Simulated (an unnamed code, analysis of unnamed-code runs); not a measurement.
# NaFeF4 (P2_1/c): a line between two Fe sites for an added electron

Aim: the energy barrier that a trapped electron meets when it moves from one Fe atom to another one nearby in NaFeF4 (P2_1/c). The model is a cell of 48 host atoms.

Calculated with the unnamed code; plane-wave PAW DFT, PBEsol+U; relaxation of all atoms of a supercell at fixed charge in a uniform background; PAW set soft_1.

## (1) Starting point

The cell holds 48 atoms: 8 Na, 8 Fe and 32 F. Cell: a = 9.264 Å, b = 9.798 Å, c = 9.527 Å, α = 57.3°, β = 78.9°, γ = 59.9°. It derives from NaFeF4 (space group P2_1/c). Nearest the centre at fractional (0.621, 0.629, 0.371): F48 at 0.60 Å, Fe13 at 1.89 Å, Fe16 at 1.89 Å, F37 at 2.31 Å, F46 at 2.42 Å, F20 at 2.45 Å, F34 at 2.53 Å, F26 at 2.90 Å.

Hubbard terms: Fe d 4.0 eV. They were chosen, not fitted, to curb self-interaction in the shells named, the trial site's among them. The two sites are Fe16 and Fe13. The cell's shortest repeat is 9.3 Å. The host's moments were started antiferromagnetic in the unit cell, high spin; both sites carry the same spin direction.

## (2) The cell without the carrier

The neutral cell is relaxed first, from small random displacements, so that bond lengths and moments with the carrier can be set beside those of a relaxed cell without it.

neutral.relax/input.yaml reads:

```yaml
crystal:
  lattice:
    - [-1.43990755, 5.35346453, 7.42275051]
    - [6.44063, 0.0, 7.38338685]
    - [7.88053755, 5.35346453, -0.03936366]
  atoms:
    - { symbol: Na, position: [0.013545, 0.874321, 0.765415] }
    - { symbol: Na, position: [0.513545, 0.374321, 0.265415] }
    - { symbol: Na, position: [0.265415, 0.346719, 0.013545] }
    - { symbol: Na, position: [0.765415, 0.846719, 0.513545] }
    - { symbol: Na, position: [0.486455, 0.625679, 0.734585] }
    - { symbol: Na, position: [0.986455, 0.125679, 0.234585] }
    - { symbol: Na, position: [0.234585, 0.153281, 0.486455] }
    - { symbol: Na, position: [0.734585, 0.653281, 0.986455] }
    - { symbol: Fe, position: [0.064306, 0.634889, 0.193133], spin: 5.0 }
    - { symbol: Fe, position: [0.564306, 0.134889, 0.693133], spin: 5.0 }
    - { symbol: Fe, position: [0.193133, 0.607671, 0.564306], spin: 5.0 }
    - { symbol: Fe, position: [0.693133, 0.107671, 0.064306], spin: 5.0 }
    - { symbol: Fe, position: [0.435694, 0.865111, 0.306867], spin: -5.0 }
    - { symbol: Fe, position: [0.935694, 0.365111, 0.806867], spin: -5.0 }
    - { symbol: Fe, position: [0.306867, 0.892329, 0.935694], spin: -5.0 }
    - { symbol: Fe, position: [0.806867, 0.392329, 0.435694], spin: -5.0 }
    - { symbol: F, position: [0.479837, 0.645746, 0.043598] }
    - { symbol: F, position: [0.979837, 0.145746, 0.543598] }
    - { symbol: F, position: [0.043598, 0.330818, 0.979837] }
    - { symbol: F, position: [0.543598, 0.830818, 0.479837] }
    - { symbol: F, position: [0.020163, 0.854254, 0.456402] }
    - { symbol: F, position: [0.520163, 0.354254, 0.956402] }
    - { symbol: F, position: [0.456402, 0.169182, 0.520163] }
    - { symbol: F, position: [0.956402, 0.669182, 0.020163] }
    - { symbol: F, position: [0.300722, 0.884261, 0.741863] }
    - { symbol: F, position: [0.800722, 0.384261, 0.241863] }
    - { symbol: F, position: [0.241863, 0.073155, 0.300722] }
    - { symbol: F, position: [0.741863, 0.573155, 0.800722] }
    - { symbol: F, position: [0.199278, 0.615739, 0.758137] }
    - { symbol: F, position: [0.699278, 0.115739, 0.258137] }
    - { symbol: F, position: [0.258137, 0.426845, 0.199278] }
    - { symbol: F, position: [0.758137, 0.926845, 0.699278] }
    - { symbol: F, position: [0.130821, 0.818735, 0.013621] }
    - { symbol: F, position: [0.630821, 0.318735, 0.513621] }
    - { symbol: F, position: [0.013621, 0.536824, 0.630821] }
    - { symbol: F, position: [0.513621, 0.036824, 0.130821] }
    - { symbol: F, position: [0.369179, 0.681265, 0.486379] }
    - { symbol: F, position: [0.869179, 0.181265, 0.986379] }
    - { symbol: F, position: [0.486379, 0.963176, 0.869179] }
    - { symbol: F, position: [0.986379, 0.463176, 0.369179] }
    - { symbol: F, position: [0.200761, 0.592626, 0.364449] }
    - { symbol: F, position: [0.700761, 0.092626, 0.864449] }
    - { symbol: F, position: [0.364449, 0.342164, 0.700761] }
    - { symbol: F, position: [0.864449, 0.842164, 0.200761] }
    - { symbol: F, position: [0.299239, 0.907374, 0.135551] }
    - { symbol: F, position: [0.799239, 0.407374, 0.635551] }
    - { symbol: F, position: [0.135551, 0.157836, 0.799239] }
    - { symbol: F, position: [0.635551, 0.657836, 0.299239] }
basis:
  ecutwfc: 420
  xc_grid: 2
hamiltonian:
  xc: pbesol
  hubbard:
    sites: [{ species: Fe, l: d, u_eff: 4.0 }]
    projectors: ortho-atomic
  pseudopotentials: { kind: paw, paw: { folder: soft_1 }, xc_functional: pbe }
kpoints:
  mp_grid: { grid: [1, 1, 1] }
magnetization:
  spin_polarized: true
  initial_magnetization: 0
  spin_locking: { lock_magnetization: hard }
scf:
  occupations: { method: fermi_dirac, width: 0.01 }
  max_iter: 120
  lower_state_search: "off"
output:
  forces: true
relax:
  f_tol: 0.02
  max_steps: 70
  random_displacement: { amplitude: 0.04, seed: 6598 }
checkpoint:
  write: "../neutral.relax.run"
  compress: false
  write_wavefunctions: true
  write_every: 100000
```

Launch:

```sh
$ dft run input.yaml --threads 4 --pin off --max-ram 9420MiB --backend cpu --events-out ev --progress --plain --runs-dir out
```

Numbers of over 12 decimals in the logs are rounded to 6 here.

What it wrote:

```text
[... repeated set-up lines and file paths are left out, and long positions are rounded to six places ...]
Engine: dft, x86_64-unknown-linux-gnu
Pseudopotentials: kind: paw
Pseudopotential: Na, paw, valence charge 9, recommended cutoff 420 eV (normal), soft_1/Na.paw
Pseudopotential: Fe, paw, valence charge 16, recommended cutoff 420 eV (normal), soft_1/Fe.paw
Pseudopotential: F, paw, valence charge 7, recommended cutoff 420 eV (normal), soft_1/F.paw
Functional definition: PBEsol
  exchange = pbesol_x
  correlation = pbesol_c
Crystal: 48 atoms, lattice volume = 625.698 Å³
Basis set: ecut = 420 eV, 12241 PW (Γ), exchange–correlation on 128×144×128 points (8 copies of the dense FFT grid, shifted against one another)
Bands: 260, of which v1, the nominal top of the filled ones, is band 212 counted from 1 (211 counted from 0)
Symmetry: 1 space group operations
k-points: 1
Non-local potential: Na, projectors of the file, l = 0: 3, l = 1: 2, l = 2: 1
Non-local potential: Fe, projectors of the file, l = 0: 3, l = 1: 2, l = 2: 3, l = 3: 1
Non-local potential: F, projectors of the file, l = 0: 2, l = 1: 2, l = 2: 1
PAW form: soft (Blöchl's): semilocal exchange-correlation on the pseudo side does not see the compensation charge
PAW frozen core: Na, regenerated for the run's functional, and the local potential with it (the file was generated under x = pbe(κ = 0.804, μ = 0.219515), c = pbe(β = 0.066725))
PAW frozen core: Fe, regenerated for the run's functional, and the local potential with it (the file was generated under x = pbe(κ = 0.804, μ = 0.219515), c = pbe(β = 0.066725))
[...]
[... 2 atoms left out ...]
  atom  37  F     -0.00000427    -0.00053151    -0.00105777
  [... 2 atoms left out ...]
  atom  40  F     -0.00038181     0.00006658     0.00104951
  [... 4 atoms left out ...]
  atom  45  F     -0.00071779    -0.00010955     0.00057174
  atom  46  F     -0.00158221     0.00046556     0.00036861
  [... 1 atom left out ...]
  atom  48  F      0.00009264    -0.00007761    -0.00032596
  max |Σ_I F_I| component: 3.68e-4 eV/Å
--- Band table (eV) ---
  k-point 0 ↑: bands = ["-88.2585", "-88.2584", "-88.2583", "-88.2580", [... 252 left out ...] "14.6810", "14.7536", "15.1347", "15.1348"]
  k-point 0 ↓: bands = ["-88.2586", "-88.2584", "-88.2583", "-88.2580", [... 252 left out ...] "14.6808", "14.7535", "15.1347", "15.1348"]
Occupation matrices written to <dir>
--- Relaxed structure (5 steps of the walk, 5 accepted, 0 SCFs on fresh bases) ---
  F+E_penalty+E_count = -73025.33775472 eV   max|allowed force component| = 2.389e-3 eV/Å
  atoms:
    - { symbol: Na, position: [0.013558, 0.873924, 0.765788] }
    - { symbol: Na, position: [0.513597, 0.373888, 0.265882] }
[...]
- { symbol: Fe, position: [0.435539, 0.864893, 0.307421] }
[...]
- { symbol: Fe, position: [0.806689, 0.392122, 0.436158] }
[...]
- { symbol: F, position: [0.543165, 0.831151, 0.480224] }
[...]
- { symbol: F, position: [0.799945, 0.384118, 0.242437] }
    [... 7 atoms left out ...]
    - { symbol: F, position: [0.630470, 0.318642, 0.514130] }
    [... 2 atoms left out ...]
    - { symbol: F, position: [0.369262, 0.680924, 0.486907] }
    [... 2 atoms left out ...]
    - { symbol: F, position: [0.986137, 0.462993, 0.369748] }
    [... 4 atoms left out ...]
    - { symbol: F, position: [0.299190, 0.906640, 0.136270] }
    - { symbol: F, position: [0.799033, 0.406877, 0.636153] }
    [... 1 atom left out ...]
    - { symbol: F, position: [0.635575, 0.657844, 0.299778] }
[key lines of the parts left out:]
SCF converged after 7 iterations
Magnetization: 0.0000 μB (212.0000 up, 212.0000 down)
Free energy (F): -73025.337755 eV
Fermi energy:    3.706991 (↑ 3.707005, ↓ 3.706978) eV
```

The job ended after 28 s (4 threads of Intel Xeon at 2.60GHz (Ice Lake), shared host; peak memory 1.3 GiB; 1.7 min of CPU time).

The largest displacement from an ideal site is 0.006 Å.

## (3) The electron on the first site

The nearest neighbour or neighbours of the site start displaced and the site's starting moment is changed by the carrier's spin, since a carrier doesn't trap itself in the undistorted lattice.

A.relax/input.yaml reads:

```yaml
crystal:
  lattice:
    - [-1.43990755, 5.35346453, 7.42275051]
    - [6.44063, 0.0, 7.38338685]
    - [7.88053755, 5.35346453, -0.03936366]
  atoms:
    - { symbol: Na, position: [0.013558, 0.873924, 0.765788] }
    - { symbol: Na, position: [0.513597, 0.373888, 0.265882] }
    - { symbol: Na, position: [0.265296, 0.34646, 0.014172] }
    - { symbol: Na, position: [0.765419, 0.846457, 0.514045] }
    - { symbol: Na, position: [0.486216, 0.625688, 0.73516] }
    - { symbol: Na, position: [0.98616, 0.125603, 0.234856] }
    - { symbol: Na, position: [0.234382, 0.153054, 0.486734] }
    - { symbol: Na, position: [0.734498, 0.65305, 0.986809] }
    - { symbol: Fe, position: [0.064175, 0.634695, 0.193581], spin: 5.0 }
    - { symbol: Fe, position: [0.564086, 0.134704, 0.693532], spin: 5.0 }
    - { symbol: Fe, position: [0.193012, 0.607466, 0.564792], spin: 5.0 }
    - { symbol: Fe, position: [0.692922, 0.107498, 0.064701], spin: 5.0 }
    - { symbol: Fe, position: [0.435539, 0.864893, 0.307421], spin: -5.0 }
    - { symbol: Fe, position: [0.935556, 0.364912, 0.807282], spin: -5.0 }
    - { symbol: Fe, position: [0.30676, 0.892067, 0.936192], spin: -5.0 }
    - { symbol: Fe, position: [0.806689, 0.392122, 0.436158], spin: -4.0 }
    - { symbol: F, position: [0.479625, 0.645421, 0.043804] }
    - { symbol: F, position: [0.990425, 0.129645, 0.55102] }
    - { symbol: F, position: [0.043283, 0.330921, 0.980176] }
    - { symbol: F, position: [0.543165, 0.831151, 0.480224] }
    - { symbol: F, position: [0.020207, 0.854144, 0.457078] }
    - { symbol: F, position: [0.520061, 0.354149, 0.957099] }
    - { symbol: F, position: [0.456286, 0.168743, 0.520683] }
    - { symbol: F, position: [0.956489, 0.668652, 0.020668] }
    - { symbol: F, position: [0.29989, 0.884205, 0.742414] }
    - { symbol: F, position: [0.799822, 0.383499, 0.230231] }
    - { symbol: F, position: [0.241736, 0.073381, 0.300529] }
    - { symbol: F, position: [0.741858, 0.573399, 0.800561] }
    - { symbol: F, position: [0.199744, 0.615372, 0.75857] }
    - { symbol: F, position: [0.699816, 0.115386, 0.258457] }
    - { symbol: F, position: [0.25792, 0.426229, 0.200352] }
    - { symbol: F, position: [0.757851, 0.926275, 0.700264] }
    - { symbol: F, position: [0.130512, 0.818665, 0.014156] }
    - { symbol: F, position: [0.619576, 0.314447, 0.518486] }
    - { symbol: F, position: [0.013503, 0.536679, 0.631051] }
    - { symbol: F, position: [0.513512, 0.036621, 0.13115] }
    - { symbol: F, position: [0.369262, 0.680924, 0.486907] }
    - { symbol: F, position: [0.86917, 0.180975, 0.986713] }
    - { symbol: F, position: [0.486211, 0.962919, 0.869831] }
    - { symbol: F, position: [0.997221, 0.466866, 0.366324] }
    - { symbol: F, position: [0.200567, 0.592887, 0.364736] }
    - { symbol: F, position: [0.700487, 0.092861, 0.864716] }
    - { symbol: F, position: [0.364134, 0.341756, 0.701274] }
    - { symbol: F, position: [0.864117, 0.841764, 0.201168] }
    - { symbol: F, position: [0.29919, 0.90664, 0.13627] }
    - { symbol: F, position: [0.798334, 0.407916, 0.648246] }
    - { symbol: F, position: [0.135641, 0.157838, 0.799761] }
    - { symbol: F, position: [0.62565, 0.673871, 0.29121] }
total_charge: -1
basis:
  ecutwfc: 420
  xc_grid: 2
hamiltonian:
  xc: pbesol
  hubbard:
    sites: [{ species: Fe, l: d, u_eff: 4.0 }]
    projectors: ortho-atomic
  pseudopotentials: { kind: paw, paw: { folder: soft_1 }, xc_functional: pbe }
kpoints:
  mp_grid: { grid: [1, 1, 1] }
magnetization:
  spin_polarized: true
  initial_magnetization: 1
  spin_locking: { lock_magnetization: hard }
scf:
  occupations: { method: fermi_dirac, width: 0.01 }
  max_iter: 120
  lower_state_search: "off"
output:
  forces: true
relax:
  f_tol: 0.015
  max_steps: 70
  escape_saddle: false
checkpoint:
  write: "../A.relax.run"
  compress: false
  write_wavefunctions: true
  write_every: 100000
```

What it wrote:

```text
[...]
Crystal: 48 atoms, lattice volume = 625.698 Å³
Basis set: ecut = 420 eV, 12241 PW (Γ), exchange–correlation on 128×144×128 points (8 copies of the dense FFT grid, shifted against one another)
Bands: 261, of which v1, the nominal top of the filled ones, is band 213 counted from 1 (212 counted from 0)
Symmetry: 1 space group operations
[...]
k-points: 1
[...]
Starting moments: Σ|m| = 39 μB on 8 of 48 sites
[...]
SCF iter   1: F=—  HF=-73119.882287 eV  |F-HF|=—  |Δ(HF+E_count)|=         —  Δρ=3.08e-1 (↑3.08e-1 ↓3.07e-1)  dr2=1.68e3  dr2_m=1.70e2  M=1.000 μB ∫|m|=10.936 μB  β_m=0.30  ethr=3.10e-3  ⟨swp⟩=6.0  Hψ=1777  notcnv=0  defer=47
[...]
SCF iter  19: F=-73020.435717 eV  HF=-73020.435715 eV  |F-HF|=1.32e-6  |Δ(HF+E_count)|=   2.14e-6  Δρ=1.99e-5 (↑1.99e-5 ↓9.81e-6)  dr2=2.71e-6  dr2_m=5.56e-7  M=1.000 μB ∫|m|=38.005 μB  ethr=1.32e-9  ⟨swp⟩=2.5  Hψ=1704  notcnv=0
SCF 1 converged in 19 iterations: F = -73020.435717 eV  dr2 = 2.71e-6
[...]
relax step   1: F+E_penalty+E_count = -73020.43571655 eV  Δ(F+E_penalty+E_count) = +0.000e0 eV  max|allowed force component| = 4.519e-1 eV/Å  Δτ_max = 0.0000 Å  (19 SCF iters, dr2 threshold 5.63e-6 eV, accepted)
[...]
relax step   2: F+E_penalty+E_count = -73020.56549762 eV  Δ(F+E_penalty+E_count) = -1.298e-1 eV  max|allowed force component| = 2.208e-1 eV/Å  Δτ_max = 0.0528 Å  (8 SCF iters, dr2 threshold 1.28e-5 eV, accepted)
relax step   3: F+E_penalty+E_count = -73020.62073022 eV  Δ(F+E_penalty+E_count) = -5.523e-2 eV  max|allowed force component| = 7.352e-2 eV/Å  Δτ_max = 0.0673 Å  (13 SCF iters, dr2 threshold 3.05e-6 eV, accepted)
relax step   4: F+E_penalty+E_count = -73020.63296189 eV  Δ(F+E_penalty+E_count) = -1.223e-2 eV  max|allowed force component| = 7.961e-2 eV/Å  Δτ_max = 0.0358 Å  (20 SCF iters, dr2 threshold 5.99e-7 eV, accepted)
relax step   5: F+E_penalty+E_count = -73020.64040848 eV  Δ(F+E_penalty+E_count) = -7.447e-3 eV  max|allowed force component| = 4.958e-2 eV/Å  Δτ_max = 0.0486 Å  (16 SCF iters, dr2 threshold 7.03e-7 eV, accepted)
relax step   6: F+E_penalty+E_count = -73020.64180992 eV  Δ(F+E_penalty+E_count) = -1.401e-3 eV  max|allowed force component| = 3.193e-2 eV/Å  Δτ_max = 0.0232 Å  (7 SCF iters, dr2 threshold 9.54e-7 eV, accepted)
relax step   7: F+E_penalty+E_count = -73020.64227290 eV  Δ(F+E_penalty+E_count) = -4.630e-4 eV  max|allowed force component| = 1.591e-2 eV/Å  Δτ_max = 0.0123 Å  (10 SCF iters, dr2 threshold 3.95e-7 eV, accepted)
SCF iter   1: F=—  HF=-73020.641253 eV  |F-HF|=—  |Δ(HF+E_count)|=         —  Δρ=1.91e-4 (↑1.91e-4 ↓1.85e-4)  dr2=3.84e-4  dr2_m=2.97e-5  M=1.000 μB ∫|m|=38.025 μB  β_m=0.30  ethr=6.96e-7  ⟨swp⟩=4.0  Hψ=1127  notcnv=0  defer=76
[...]
SCF iter  13: F=-73020.642417 eV  HF=-73020.642417 eV  |F-HF|=3.81e-8  |Δ(HF+E_count)|=   1.04e-6  Δρ=3.66e-6 (↑3.66e-6 ↓1.20e-6)  dr2=4.33e-8  dr2_m=1.73e-8  M=1.000 μB ∫|m|=38.025 μB  ethr=8.39e-12  ⟨swp⟩=4.0  Hψ=1791  notcnv=0
SCF 8 converged in 13 iterations: F = -73020.642417 eV  dr2 = 4.33e-8
relax step   8: F+E_penalty+E_count = -73020.64241743 eV  Δ(F+E_penalty+E_count) = -1.445e-4 eV  max|allowed force component| = 9.208e-3 eV/Å  Δτ_max = 0.0039 Å  (13 SCF iters, accepted)
NSCF: frozen V_eff on 1 k-points
[...]
SCF converged after 13 iterations
[...]
Magnetization: 1.0000 μB (213.0000 up, 212.0000 down)
Absolute magnetization: 38.0373 μB (∫|ρ↑−ρ↓|, with the PAW one-centre terms)
[...]
Per-site moments (μB) at R_I (Å): [(0.000427813, 0.903590), (0.000283079, 0.919442), (0.000197719, 0.918666), [... 45 left out ...]
Free energy (F): -73020.642417 eV
[...]
Internal energy: -73020.642417 eV  (E = F + TS)
E sigma→0 (E₀):  -73020.642417 eV
Fermi energy:    4.708132 (↑ 4.730237, ↓ 4.119781) eV
[...]
--- Forces (eV/Å), atoms counted from 1 ---
  atom   1  Na    -0.00010438     0.00031934    -0.00151583
  atom   2  Na     0.00066337     0.00236110     0.00122257
  [... 10 atoms left out ...]
  atom  13  Fe     0.00278131    -0.00027232     0.00369588
  [... 2 atoms left out ...]
  atom  16  Fe    -0.00466199    -0.00330480    -0.00262324
  [... 3 atoms left out ...]
  atom  20  F      0.00139768     0.00034016    -0.00054449
  [... 5 atoms left out ...]
  atom  26  F     -0.00006953     0.00021736     0.00116029
  [... 7 atoms left out ...]
  atom  34  F     -0.00053609    -0.00044031     0.00241008
  [... 2 atoms left out ...]
  atom  37  F     -0.00006477     0.00095040    -0.00229576
  [... 2 atoms left out ...]
  atom  40  F      0.00005271     0.00193658     0.00001151
  [... 4 atoms left out ...]
  atom  45  F     -0.00222821    -0.00281453    -0.00116930
  atom  46  F      0.00078023     0.00487883     0.00276819
  [... 1 atom left out ...]
  atom  48  F     -0.00119433     0.00202935    -0.00071170
  max |Σ_I F_I| component: 2.26e-5 eV/Å
--- Band table (eV) ---
[...]
Occupation matrices written to <dir>
--- Relaxed structure (8 steps of the walk, 8 accepted, 0 SCFs on fresh bases) ---
  F+E_penalty+E_count = -73020.64241743 eV   max|allowed force component| = 9.208e-3 eV/Å
  atoms:
    - { symbol: Na, position: [0.007707, 0.880084, 0.763181] }
    - { symbol: Na, position: [0.525828, 0.371370, 0.270525] }
    [... 10 atoms left out ...]
    - { symbol: Fe, position: [0.439116, 0.864645, 0.303194] }
    [... 2 atoms left out ...]
    - { symbol: Fe, position: [0.807879, 0.388371, 0.436188] }
    [... 3 atoms left out ...]
    - { symbol: F, position: [0.550098, 0.824997, 0.478738] }
    [... 5 atoms left out ...]
    - { symbol: F, position: [0.785218, 0.380147, 0.234859] }
    [... 7 atoms left out ...]
    - { symbol: F, position: [0.614825, 0.320753, 0.517507] }
    [... 2 atoms left out ...]
    - { symbol: F, position: [0.366781, 0.685440, 0.486606] }
    [... 2 atoms left out ...]
    - { symbol: F, position: [1.002822, 0.457693, 0.370627] }
    [... 4 atoms left out ...]
    - { symbol: F, position: [0.292087, 0.912010, 0.135533] }
    - { symbol: F, position: [0.800162, 0.406543, 0.645292] }
    [... 1 atom left out ...]
    - { symbol: F, position: [0.628536, 0.669966, 0.284915] }
```

The job ended after 69 s (4 threads; peak memory 1.3 GiB; 4.3 min of CPU time).

The steps of the relaxation:

| step | energy less that of the first step (eV) | largest force component (eV/Å) |
| --- | --- | --- |
| 1 | 0.0000 | 0.4519 |
| 2 | -0.1298 | 0.2208 |
| 3 | -0.1850 | 0.0735 |
| 4 | -0.1972 | 0.0796 |
| 5 | -0.2047 | 0.0496 |
| 6 | -0.2061 | 0.0319 |
| 7 | -0.2066 | 0.0159 |
| 8 | -0.2067 | 0.0092 |

The atoms that moved most (Å):

```csv
atom,dx,dy,dz,length
F18,-0.168,-0.122,-0.011,0.208
Na6,0.126,0.104,0.063,0.175
F31,-0.052,-0.006,0.143,0.152
F26,0.036,-0.053,-0.133,0.148
Na8,0.113,0.059,-0.057,0.140
Na2,0.003,0.090,0.072,0.116
F30,0.004,-0.031,-0.109,0.114
F23,0.023,-0.012,-0.088,0.091
```

The moves above count from the input, in which the site's nearest neighbours were already displaced; the distances below compare with the cell without the carrier.

Distances from Fe16 without and with the electron:

```csv
atom,without (Å),with (Å)
F18,1.88,1.98
F26,1.90,2.02
F34,1.97,2.08
F46,1.97,2.08
F40,1.98,2.11
F48,1.99,2.12
```

The largest changes of the moments are 0.56 μB on Fe16, 0.09 μB on F34 and 0.09 μB on F18. The largest part sits on the chosen site.

(Part 1 of 2 ends here.)

[Logs are printed without paths, hosts, clocks, repeated set-up lines and the standing remarks that a program may print on its own settings, such as how far it seeks lower states.]

[Hosts, paths, dates, database ids (printed as entryN), source tags and the programs' standing remarks are cut or masked in the printed files.]
